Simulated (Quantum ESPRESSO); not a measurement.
## MgS (F-43m): zone-centre phonons

Which modes does MgS (F-43m) have at the zone centre?

Method: DFT LDA, scalar-relativistic, plane waves, JTH PAW pseudopotentials, in Quantum ESPRESSO 7.5.

**1. The starting structure**

Symmetry: F-43m, No. 216, cubic system. Conventional cell: a = 5.666 Å, b = 5.666 Å, c = 5.666 Å, α = 90.00°, β = 90.00°, γ = 90.00°. Nearest to Mg lie 4 S at 2.45 Å. Nearest to S lie 4 Mg at 2.45 Å. Farther neighbours and most contacts between anions are not listed.

Coordinates:

```cif
data_structure
_symmetry_space_group_name_H-M 'P 1'
_symmetry_Int_Tables_number 1
_cell_length_a 4.0066
_cell_length_b 4.0066
_cell_length_c 4.0066
_cell_angle_alpha 60.000
_cell_angle_beta 60.000
_cell_angle_gamma 60.000
_cell_volume 45.48
loop_
_atom_site_label
_atom_site_type_symbol
_atom_site_fract_x
_atom_site_fract_y
_atom_site_fract_z
_atom_site_occupancy
Mg1 Mg 0.00000 0.00000 0.00000 1
S2 S 0.75000 0.75000 0.75000 1
```

**2. A first look**

Before anything dear is run, a loose run with smearing shows whether this is a metal and how far the cell is from rest.

probe.in

```
 &control
    calculation='scf',
    prefix='x',
    outdir='./tmp',
    pseudo_dir='./pseudo',
    tprnfor=.true.,
    tstress=.true.,
    verbosity='high',
 /
 &system
    ibrav=2,
    celldm(1)=10.70764195,
    nat=2,
    ntyp=2,
    ecutwfc=60.0,
    ecutrho=480.0,
    occupations='smearing',
    smearing='gaussian',
    degauss=0.01,
 /
 &electrons
    conv_thr=1.0d-07,
    mixing_beta=0.7,
    electron_maxstep=100,
 /
ATOMIC_SPECIES
 Mg     24.3050  Mg.upf
 S      32.0600  S.upf
ATOMIC_POSITIONS crystal
 Mg     0.000000000   0.000000000   0.000000000
 S      0.750000000   0.750000000   0.750000000
K_POINTS automatic
 6 6 6 0 0 0
```

On the command line:

```sh
OMP_NUM_THREADS=1 mpirun -n 4 pw.x -nk 4 -in probe.in > probe.out
```

The log of the run:

```text
[banners, grids, parts of the stress and lines that vanish by symmetry left out]
Program PWSCF v.7.5
     file Mg.upf: wavefunction(s)  3P renormalized
     file S.upf: wavefunction(s)  3S 0S 3P 0P renormalized
[...]
kinetic-energy cutoff     =      60.0000  Ry
     charge density cutoff     =     480.0000  Ry
     scf convergence threshold =      1.0E-07
[...]
Exchange-correlation= SLA PW NOGX NOGC
                           (   1   4   0   0   0   0   0)
[...]
24 Sym. Ops. (no inversion) found
[...]
(     0          1          0      )
                  (     0          0          1      )
[...]
(  0.0000000  1.0000000  0.0000000 )
                  (  0.0000000  0.0000000  1.0000000 )
[...]
(     1          0         -1      )
                  (     0          0         -1      )
[...]
(  0.0000000  1.0000000  0.0000000 )
[...]
(    -1          0          1      )
                  (    -1          0          0      )
[...]
(  0.0000000  0.0000000  1.0000000 )
                  (  0.0000000 -1.0000000  0.0000000 )
[...]
number of k points=    16  Gaussian smearing, width (Ry)=  0.0100
[...]
End of self-consistent calculation
[...]
the Fermi energy is     5.6941 ev
!    total energy              =    -203.76291983 Ry
[...]
convergence has been achieved in   6 iterations
[...]
atom    1 type  1   force =     0.00000000    0.00000000    0.00000000
     atom    2 type  2   force =     0.00000000    0.00000000    0.00000000
[...]
Total force =     0.000000     Total SCF correction =     0.000000
[...]
total   stress  (Ry/bohr**3)                   (kbar)     P=      -20.15
[...]
XML data file, charge density, pseudopotentials, collected wavefunctions

   JOB DONE.
```

It took 4.9 s on 4 MPI ranks of Intel Xeon Platinum 8488C (Sapphire Rapids), shared host; 17 s of CPU time.

Numbers from this step:

| Property | Result |
| --- | --- |
| volume per atom | 22.74 Å³ |
| pressure | -2.015 GPa |
| gap on the k-mesh | 3.167 eV |

A gap of 3.2 eV opens on this mesh, so the crystal is taken as an insulator; the start stands at -2.0 GPa.

**3. Relaxation**

The relaxation runs at a cutoff a fifth above that of the response, since stress converges more slowly with the basis than frequencies do. Forces and stress are brought to rest with tight thresholds.

relax.in

```
 &control
    calculation='vc-relax',
    prefix='x',
    outdir='./tmp',
    pseudo_dir='./pseudo',
    tprnfor=.true.,
    tstress=.true.,
    forc_conv_thr=2.0d-05,
    etot_conv_thr=1.0d-07,
    nstep=40,
 /
 &system
    ibrav=2,
    celldm(1)=10.70764195,
    nat=2,
    ntyp=2,
    ecutwfc=72,
    ecutrho=576.0,
    occupations='fixed',
    nbnd=10,
 /
 &electrons
    conv_thr=1.0d-11,
    mixing_beta=0.7,
    electron_maxstep=100,
 /
 &ions
 /
 &cell
    press_conv_thr=0.2,
 /
ATOMIC_SPECIES
 Mg     24.3050  Mg.upf
 S      32.0600  S.upf
ATOMIC_POSITIONS crystal
 Mg     0.000000000   0.000000000   0.000000000
 S      0.750000000   0.750000000   0.750000000
K_POINTS automatic
 8 8 8 0 0 0
```

On the command line:

```sh
OMP_NUM_THREADS=1 mpirun -n 4 pw.x -nk 4 -in relax.in > relax.out
```

The log of the run:

```text
[banners, grids, parts of the stress and lines that vanish by symmetry left out]
[banner, memory and clock lines left out]
Program PWSCF v.7.5

[...]
kinetic-energy cutoff     =      72.0000  Ry
     charge density cutoff     =     576.0000  Ry
     scf convergence threshold =      1.0E-11
[...]
energy convergence thresh.=      1.0E-07
     force convergence thresh. =      2.0E-05
     press convergence thresh. =      2.0E-01
     Exchange-correlation= SLA PW NOGX NOGC
                           (   1   4   0   0   0   0   0)
[...]
24 Sym. Ops. (no inversion) found
[...]
number of k points=    29
[...]
End of self-consistent calculation
[...]
highest occupied, lowest unoccupied level (ev):     3.3027    6.4703
!    total energy              =    -203.76306357 Ry
[...]
convergence has been achieved in   9 iterations
[...]
atom    1 type  1   force =     0.00000000    0.00000000   -0.00000000
     atom    2 type  2   force =     0.00000000    0.00000000    0.00000000
     Total force =     0.000000     Total SCF correction =     0.000000
[...]
total   stress  (Ry/bohr**3)                   (kbar)     P=      -20.65
[...]
number of bfgs steps    =   0
[...]
CELL_PARAMETERS (alat= 10.70764195)
[...]
ATOMIC_POSITIONS (crystal)
Mg              -0.0000000000        0.0000000000        0.0000000000
S                0.7500000000        0.7500000000        0.7500000000
[...]
New effective cutoffs (rho, wfc):  579.78   72.49
[...]
End of self-consistent calculation
[...]
highest occupied, lowest unoccupied level (ev):     3.3948    6.6142
!    total energy              =    -203.76345339 Ry
[...]
convergence has been achieved in  12 iterations
[...]
atom    1 type  1   force =    -0.00000000   -0.00000000   -0.00000000
     atom    2 type  2   force =     0.00000000    0.00000000    0.00000000
     Total force =     0.000000     Total SCF correction =     0.000000
[...]
total   stress  (Ry/bohr**3)                   (kbar)     P=      -14.93
[...]
number of bfgs steps    =   1
[...]
CELL_PARAMETERS (alat= 10.70764195)
[...]
ATOMIC_POSITIONS (crystal)
Mg              -0.0000000000       -0.0000000000        0.0000000000
S                0.7500000000        0.7500000000        0.7500000000
[...]
New effective cutoffs (rho, wfc):  585.95   73.27
[...]
End of self-consistent calculation
[...]
highest occupied, lowest unoccupied level (ev):     3.5356    6.8339
!    total energy              =    -203.76379322 Ry
[...]
convergence has been achieved in  15 iterations
[...]
atom    1 type  1   force =    -0.00000000   -0.00000000    0.00000000
     atom    2 type  2   force =     0.00000000    0.00000000    0.00000000
     Total force =     0.000000     Total SCF correction =     0.000000
[...]
total   stress  (Ry/bohr**3)                   (kbar)     P=       -5.83
[...]
number of bfgs steps    =   2
[...]
CELL_PARAMETERS (alat= 10.70764195)
[...]
ATOMIC_POSITIONS (crystal)
[...]
New effective cutoffs (rho, wfc):  589.89   73.76
[...]
End of self-consistent calculation
[...]
highest occupied, lowest unoccupied level (ev):     3.6260    6.9749
!    total energy              =    -203.76385063 Ry
[...]
convergence has been achieved in  14 iterations
[...]
atom    1 type  1   force =     0.00000000   -0.00000000    0.00000000
     atom    2 type  2   force =     0.00000000    0.00000000    0.00000000
     Total force =     0.000000     Total SCF correction =     0.000000
[...]
total   stress  (Ry/bohr**3)                   (kbar)     P=        0.24
[...]
number of bfgs steps    =   3
[...]
CELL_PARAMETERS (alat= 10.70764195)
[...]
ATOMIC_POSITIONS (crystal)
[...]
New effective cutoffs (rho, wfc):  589.74   73.74
[...]
End of self-consistent calculation
[...]
highest occupied, lowest unoccupied level (ev):     3.6225    6.9694
!    total energy              =    -203.76385073 Ry
[...]
convergence has been achieved in  11 iterations
[...]
atom    1 type  1   force =    -0.00000000   -0.00000000    0.00000000
     atom    2 type  2   force =     0.00000000    0.00000000    0.00000000
     Total force =     0.000000     Total SCF correction =     0.000000
[...]
total   stress  (Ry/bohr**3)                   (kbar)     P=       -0.00
[...]
bfgs converged in   5 scf cycles and   4 bfgs steps
[...]
End of BFGS Geometry Optimization
     Final enthalpy           =    -203.7638507254 Ry
     File ./tmp/x.bfgs deleted, as requested
[...]
CELL_PARAMETERS (alat= 10.70764195)
[...]
ATOMIC_POSITIONS (crystal)
Mg              -0.0000000000       -0.0000000000        0.0000000000
S                0.7500000000        0.7500000000        0.7500000000
[...]
Final scf calculation at the relaxed structure.
[...]
kinetic-energy cutoff     =      72.0000  Ry
     charge density cutoff     =     576.0000  Ry
     scf convergence threshold =      1.0E-13
[...]
press convergence thresh. =      2.0E-01
     Exchange-correlation= SLA PW NOGX NOGC
                           (   1   4   0   0   0   0   0)
[...]
24 Sym. Ops. (no inversion) found
[...]
number of k points=    29
[...]
End of self-consistent calculation
[...]
highest occupied, lowest unoccupied level (ev):     3.6225    6.9694
!    total energy              =    -203.76384942 Ry
[...]
convergence has been achieved in  10 iterations
[...]
atom    1 type  1   force =     0.00000000   -0.00000000    0.00000000
     atom    2 type  2   force =    -0.00000000   -0.00000000    0.00000000
     Total force =     0.000000     Total SCF correction =     0.000000
[...]
total   stress  (Ry/bohr**3)                   (kbar)     P=       -0.01
[...]
XML data file, charge density, pseudopotentials, collected wavefunctions
```

Elapsed: 43 s, on 4 MPI ranks.

Step by step:

| step | energy less that of the first step (eV) | largest force (eV/Å) | pressure (GPa) | volume (Å³) |
| --- | --- | --- | --- | --- |
| 1 | 0.0000 | 0.0000 | -2.06 | 45.48 |
| 2 | -0.0053 | 0.0000 | -1.49 | 45.00 |
| 3 | -0.0099 | 0.0000 | -0.58 | 44.29 |
| 4 | -0.0107 | 0.0000 | 0.02 | 43.85 |
| 5 | -0.0107 | 0.0000 | 0.00 | 43.87 |
| 6 | -0.0107 | 0.0000 | 0.00 | 43.87 |

| conventional cell, symmetrised | before | after | change |
| --- | --- | --- | --- |
| a (Å) | 5.666 | 5.598 | -1.2 % |
| b (Å) | 5.666 | 5.598 | -1.2 % |
| c (Å) | 5.666 | 5.598 | -1.2 % |
| volume (Å³/atom) | 22.74 | 21.93 | -3.5 % |

The relaxed structure:

```cif
data_structure
_symmetry_space_group_name_H-M 'P 1'
_symmetry_Int_Tables_number 1
_cell_length_a 3.9587
_cell_length_b 3.9587
_cell_length_c 3.9587
_cell_angle_alpha 60.000
_cell_angle_beta 60.000
_cell_angle_gamma 60.000
_cell_volume 43.87
loop_
_atom_site_label
_atom_site_type_symbol
_atom_site_fract_x
_atom_site_fract_y
_atom_site_fract_z
_atom_site_occupancy
Mg1 Mg 0.00000 0.00000 0.00000 1
S2 S 0.75000 0.75000 0.75000 1
```

The last row of the table of steps is pw.x's closing run on a basis chosen anew for the final cell, so its energy can jump.

This step gave:

- volume per atom: 21.93 Å³
- pressure: -0.001 GPa
- gap on the k-mesh: 3.347 eV

The volume changes by -3.5 % from the cell with which this run began.

**4. Ground state**

The response is built on this ground state, so it is converged far tighter than an energy would need. With a gap, occupations are fixed, which also allows the response to an electric field.

scf.in

```
 &control
    calculation='scf',
    prefix='x',
    outdir='./tmp',
    pseudo_dir='./pseudo',
    tprnfor=.true.,
    tstress=.true.,
 /
 &system
    ibrav=2,
    celldm(1)=10.5795656,
    nat=2,
    ntyp=2,
    ecutwfc=60.0,
    ecutrho=480.0,
    occupations='fixed',
    nbnd=10,
 /
 &electrons
    conv_thr=1.0d-12,
    mixing_beta=0.7,
    electron_maxstep=100,
 /
ATOMIC_SPECIES
 Mg     24.3050  Mg.upf
 S      32.0600  S.upf
ATOMIC_POSITIONS crystal
 Mg     0.000000000   0.000000000   0.000000000
 S      0.750000000   0.750000000   0.750000000
K_POINTS automatic
 8 8 8 0 0 0
```

On the command line:

```sh
OMP_NUM_THREADS=1 mpirun -n 4 pw.x -nk 4 -in scf.in > scf.out
```

The log of the run:

```text
[banners, grids, parts of the stress and lines that vanish by symmetry left out]
[banner, memory and clock lines left out]
Program PWSCF v.7.5

[...]
kinetic-energy cutoff     =      60.0000  Ry
     charge density cutoff     =     480.0000  Ry
     scf convergence threshold =      1.0E-12
[...]
Exchange-correlation= SLA PW NOGX NOGC
                           (   1   4   0   0   0   0   0)
[...]
24 Sym. Ops. (no inversion) found
[...]
number of k points=    29
[...]
End of self-consistent calculation
[...]
highest occupied, lowest unoccupied level (ev):     3.6226    6.9694
!    total energy              =    -203.76375300 Ry
[...]
convergence has been achieved in  10 iterations
[...]
atom    1 type  1   force =    -0.00000000    0.00000000   -0.00000000
     atom    2 type  2   force =     0.00000000   -0.00000000    0.00000000
     Total force =     0.000000     Total SCF correction =     0.000000
[...]
total   stress  (Ry/bohr**3)                   (kbar)     P=       -0.35
[...]
XML data file, charge density, pseudopotentials, collected wavefunctions
```

Run time: 7.2 s. Hardware: 4 MPI ranks; 28 s of CPU time.

Read from the output:

```
pressure : -0.03500 GPa
```

The cell stands at -0.035 GPa, close enough for phonons.

(Part 1 of 4 ends here.)

[Host names and launcher messages were left out of these logs when they were recorded.]

[Logs are printed without paths, hosts, clocks, repeated set-up lines and the standing remarks that a program may print on its own settings, such as how far it seeks lower states.]

[Hosts, paths, dates, database ids (printed as entryN), source tags and the programs' standing remarks are cut or masked in the printed files.]
